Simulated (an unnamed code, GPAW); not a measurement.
# Ballistic transport through propane-1,3-dithiol between two Pd chains, from relaxation to T(E), part 3 of 3

Aim: the conductance of propane-1,3-dithiol between two Pd chains after relaxation, and whether geometry, basis or functional moves it most.

GPAW 26.7.0 and the unnamed code; unnamed-code plane waves; relaxation of the junction with the lead ends held; PAW set soft_1 (the session's first sound run).

So far, transmission at the Fermi level (one spin): step 4 (GPAW, dzp, PBE, GPAW) 0.105; step 5 (basis szp(dzp), PBE, GPAW) 0.114; step 6 (basis sz(dzp), PBE, GPAW) 0.0888; step 7 (RPBE) 0.102; step 8 (without the relaxation: geometry = "as built", PBE, GPAW) 0.499.

**11. Density threshold 0.01**

The Hamiltonian is taken from the last density. The density threshold is one of the tests that end the cycle; the energy must settle too, so a loose value may not be the test that decides.

This step: GPAW LCAO, PAW setups; Landauer transmission from Green's functions with principal layers (ASE), zero bias (GPAW 26.7.0).

Input file run.py:

```python
import json
import numpy as np
from ase import Atoms
from ase.transport.calculators import TransportCalculator
from gpaw import GPAW, FermiDirac
from gpaw.lcao.tools import get_lcao_hamiltonian
from scipy.linalg import eigh

# The junction with lead layers at both ends, along the third cell vector
device = Atoms(
    ['Pd', 'Pd', 'Pd', 'Pd', 'Pd', 'Pd', 'Pd', 'Pd', 'S', 'H', 'H', 'C', 'H', 'C', 'H', 'C', 'H', 'H', 'S', 'Pd', 'Pd', 'Pd', 'Pd', 'Pd', 'Pd', 'Pd', 'Pd'],
    positions=[
        [5.99708, 6.24264, 1.25000],
        [5.99708, 6.24264, 3.75000],
        [5.99708, 6.24264, 6.25000],
        [5.99708, 6.24264, 8.75000],
        [5.99708, 6.24264, 11.25000],
        [5.99708, 6.24264, 13.75000],
        [6.44909, 4.90069, 15.94392],
        [4.85733, 6.90286, 16.01178],
        [5.19349, 5.47678, 17.74506],
        [6.27129, 7.24814, 19.06558],
        [7.15454, 5.70488, 19.17983],
        [6.15943, 6.16610, 19.20001],
        [4.41093, 6.30496, 20.47652],
        [5.39621, 5.81732, 20.49455],
        [5.20827, 4.73410, 20.52536],
        [6.14413, 6.23119, 21.78451],
        [7.10374, 5.70246, 21.86867],
        [6.34207, 7.31060, 21.79934],
        [5.09244, 5.78178, 23.24526],
        [5.60992, 6.80385, 25.12663],
        [6.24474, 5.58396, 27.26630],
        [5.99708, 6.24264, 29.68592],
        [5.99708, 6.24264, 32.18592],
        [5.99708, 6.24264, 34.68592],
        [5.99708, 6.24264, 37.18592],
        [5.99708, 6.24264, 39.68592],
        [5.99708, 6.24264, 42.18592]],
    cell=[[11.99415, 0.0, 0.0], [0.0, 12.48529, 0.0], [0.0, 0.0, 43.43592]],
    pbc=True)

# One principal layer of the lead: the first 5 atoms of the device
lead = Atoms(
    ['Pd', 'Pd', 'Pd', 'Pd', 'Pd'],
    positions=[
        [5.99708, 6.24264, 1.25000],
        [5.99708, 6.24264, 3.75000],
        [5.99708, 6.24264, 6.25000],
        [5.99708, 6.24264, 8.75000],
        [5.99708, 6.24264, 11.25000]],
    cell=[[11.99415, 0.0, 0.0], [0.0, 12.48529, 0.0], [0.0, 0.0, 12.5]],
    pbc=True)

settings = dict(mode='lcao', basis='dzp', xc='PBE', h=0.2,
                occupations=FermiDirac(0.1), maxiter=250,
                mixer=dict(beta=0.1, nmaxold=8, weight=100.0),
                convergence=dict(density=0.01))
energies = np.arange(-2, 2 + 1e-9, 0.025)
eta = 0.0001
n1, n2 = 1, 1
# k and -k transmit alike, so half of the mesh across the current serves
mesh = [(i, j) for i in range(n1) for j in range(n2) if (i, j) <= (-i % n1, -j % n2)]
weights = np.array([1 if (i, j) == (-i % n1, -j % n2) else 2 for i, j in mesh]) / (n1 * n2)


def ground_state(atoms, size, txt):
    atoms.calc = GPAW(kpts={'size': size, 'gamma': True}, symmetry={'tolerance': 1e-3}, txt=txt, **settings)
    atoms.get_potential_energy()
    return atoms.calc.get_fermi_level()


def blocks(atoms, fermi, points, nz, cells):
    """H - E_F S and S between cell 0 and the cells above it, at each point across the current."""
    kz = np.arange(nz) / nz
    calc = atoms.calc.fixed_density(kpts=[(*k, z) for k in points for z in kz], symmetry='off', txt=None)
    H, S = get_lcao_hamiltonian(calc)
    H = (H - fermi * S).reshape(len(H), len(points), nz, *S.shape[1:])
    S = S.reshape(H.shape[1:])
    phases = [np.exp(-2j * np.pi * kz * R) / nz for R in cells]
    return [(np.einsum('skzij,z->ksij', H, p), np.einsum('kzij,z->kij', S, p)) for p in phases]


def pair(a, b):
    return np.block([[a, b], [b.T.conj(), a]])


def count_channels(h, s, cells, nk=240):
    """Half the number of times that the lead's bands cross each energy, unfolded to its shortest repeat."""
    b = len(h) // cells
    bands = []
    for k in (np.arange(nk + 1) + 0.5) / nk:
        hk, sk = h[:b, :b].copy(), s[:b, :b].copy()
        for R in range(1, cells):
            phase, block = np.exp(2j * np.pi * k * R), slice(R * b, (R + 1) * b)
            hk += h[:b, block] * phase + (h[:b, block] * phase).T.conj()
            sk += s[:b, block] * phase + (s[:b, block] * phase).T.conj()
        w, u = eigh(sk)
        x = u[:, w > 1e-5] / w[w > 1e-5]**0.5  # drop near-dependent combinations
        bands.append(np.r_[eigh(x.T.conj() @ hk @ x, eigvals_only=True), [1e9] * (w <= 1e-5).sum()])
    below = np.array(bands)[:, :, None] < energies
    return (below[1:] != below[:-1]).sum((0, 1)) / 2


fermi_lead = ground_state(lead, (1, 1, 9), 'lead.txt')
fermi_device = ground_state(device, (1, 1, 2), 'device.txt')
T, channels, eigen, tail, misfit, shifts = [], [], [], 0.0, 0.0, []
for first in range(0, len(mesh), 152):
    points = [(i / n1, j / n2) for i, j in mesh[first:first + 152]]
    (H0k, S0k), (H1k, S1k), (H2k, _) = blocks(lead, fermi_lead, points, 5, range(3))
    [(Hk, Sk)] = blocks(device, fermi_device, points, 2, [0])
    tail = max(tail, abs(H2k).max())
    for H0, S0, H1, S1, H, S in zip(H0k, S0k, H1k, S1k, Hk, Sk):
        n = len(S0)
        # Shift the lead onto the potential of the device's first layer
        shift = ((H[:, 0, 0] - H0[:, 0, 0]) / S0[0, 0]).real.mean()
        shifts.append(shift)
        misfit = max(misfit, abs(H[:, :n, :n] - H0 - shift * S0).max())
        Tk, Ck, Ek = [], [], []
        for s in range(len(H)):
            t = s % len(H0)  # a lead without moments serves both spins
            h1, s1 = pair(H0[t] + shift * S0, H1[t] + shift * S1), pair(S0, S1)
            leads = dict(h1=h1, s1=s1, energies=energies, eta=eta, eta1=eta, eta2=eta)
            calc = TransportCalculator(h=H[s], s=S, eigenchannels=3, **leads)
            Tk.append(calc.get_transmission())
            Ek.append(np.sort(calc.eigenchannels_ne, axis=0)[::-1])
            Ck.append(count_channels(h1, s1, 10))
        T.append(Tk)
        channels.append(Ck)
        eigen.append(Ek)
T, channels = np.array(T), np.array(channels)
mean, open_channels = np.einsum('kse,k->se', T, weights), np.einsum('kse,k->se', channels, weights)

print(f'basis functions: device {len(S)}, principal layer {n}')
print(f'Fermi level: lead {fermi_lead:.4f} eV, device {fermi_device:.4f} eV; lead shifted by {np.mean(shifts):.4f} eV')
print(f'largest coupling past the next layer {tail:.2e} eV, largest misfit of the first layer {misfit:.3f} eV')
print('  E-E_F (eV)   ' + 'T (one spin)  channels')
for e, t, c in zip(energies, mean.T, open_channels.T):
    print(f'{e:10.3f}  ', *[f'{x:11.4e}' for x in t], *[f'{x:9.4f}' for x in c])

kT = 8.617333e-5 * 300
fine = np.linspace(energies[0], energies[-1], 4001)
both = np.exp(np.interp(fine, energies, np.log(np.maximum(mean.sum(0) * 2 / len(mean), 1e-30))))
fermi = lambda mu: 1 / (1 + np.exp(np.clip((fine - mu) / kT, -200, 200)))
slope = fermi(0) * (1 - fermi(0)) / kT
G = np.trapezoid(both * slope, fine) / 2
seebeck = -np.trapezoid(both * slope * fine, fine) / (2 * G * 300) * 1e6
print(f'conductance at 300 K: {G:.5g} G0 a cell; thermopower {seebeck:.4g} uV/K')
bias = [0.1, 0.2, 0.5, 1.0, 1.5, 2.0]
current = [38.74 * np.trapezoid(both * (fermi(V / 2) - fermi(-V / 2)), fine) for V in bias]
for V, I in zip(bias, current):
    print(f'current from the zero-bias T(E) at {V} V: {I:.5g} uA')
zero = abs(energies).argmin()
json.dump(dict(energies=energies.tolist(), T=mean.tolist(), channels=open_channels.tolist(), G=G, seebeck=seebeck,
               bias=bias, current=current, tail=tail, misfit=misfit, shift=np.mean(shifts), n_device=len(S), n_lead=n,
               fermi=[fermi_lead, fermi_device], energy=device.get_potential_energy(),
               moments=device.get_magnetic_moments().tolist(), mesh=mesh, weights=weights.tolist(),
               T_k=T[:, :, zero].tolist(), eigen=np.array(eigen[0]).tolist()), open('result.json', 'w'))
```

The run is started by

```
OMP_NUM_THREADS=1 OPENBLAS_NUM_THREADS=1 python run.py
```

The run finished with changed settings (conv = 0.01); it serves as a test.

The two runs compared:

```csv
quantity,this run,sound run,difference
conductance (G₀),0.087888,0.10677,-0.0189
largest coupling past the next principal layer (eV),1.072e-4,1.071e-4,8.5e-8
largest misfit of the first principal layer (eV),0.14097,0.18426,-0.0433
shift that aligns the lead (eV),-0.033166,-0.0014985,-0.0317
transmission at the Fermi level (one spin),0.087715,0.10547,-0.0178
```

The two runs differ clearly in the largest misfit of the first principal layer: 0.141 eV against 0.184 eV.

**12. Summary of results**

```
conductance                                        : 0.107 G₀
transmission at the Fermi level, mean of the spins : 0.105
```

In words: In the dzp basis the junction conducts 0.107 G₀ at 300 K, with T = 0.105 a spin at the Fermi level; the szp basis reaches that conductance within 10 %. Relaxation moved atoms by up to 3.6 Å and took the conductance from 0.517 to 0.107 G₀, as a ratio a larger change than the step from dzp to the minimal basis. At the Fermi level two eigenchannels carry the current (0.091 and 0.015). Measured against the first run (dzp), the nearest curve is that of dzp-RPBE (r.m.s. 0.0052) and the farthest that of asbuilt (0.34). Moves of this size go well beyond a change of bond lengths: the free chain atoms or the scatterer took up a new arrangement, and the name in the title describes the start. The leads kept an estimated spacing and the cell its length, so the junction may be under some tension or compression. The run had no spin polarisation, so a magnetic state, which chains and small molecules with open shells often have, wasn't tested. Semilocal functionals put molecular levels too near the Fermi level, so such conductances usually come out too high, and chain electrodes have a sharper density of states than real ones. An evenly spaced straight chain is an idealisation: free chains tend to dimerise, zigzag or, where a band edge lies near the Fermi level, turn magnetic. The currents use the zero-bias T(E) throughout, which holds only while the bias is small against the distance to the nearest feature. The thermopower isn't quoted: it samples T(E) farther from the Fermi level than the conductance does, and the energy grid wasn't tested for it.

[Logs are printed without paths, hosts, clocks, repeated set-up lines and the standing remarks that a program may print on its own settings, such as how far it seeks lower states.]

[Hosts, paths, dates, database ids (printed as entryN), source tags and the programs' standing remarks are cut or masked in the printed files.]
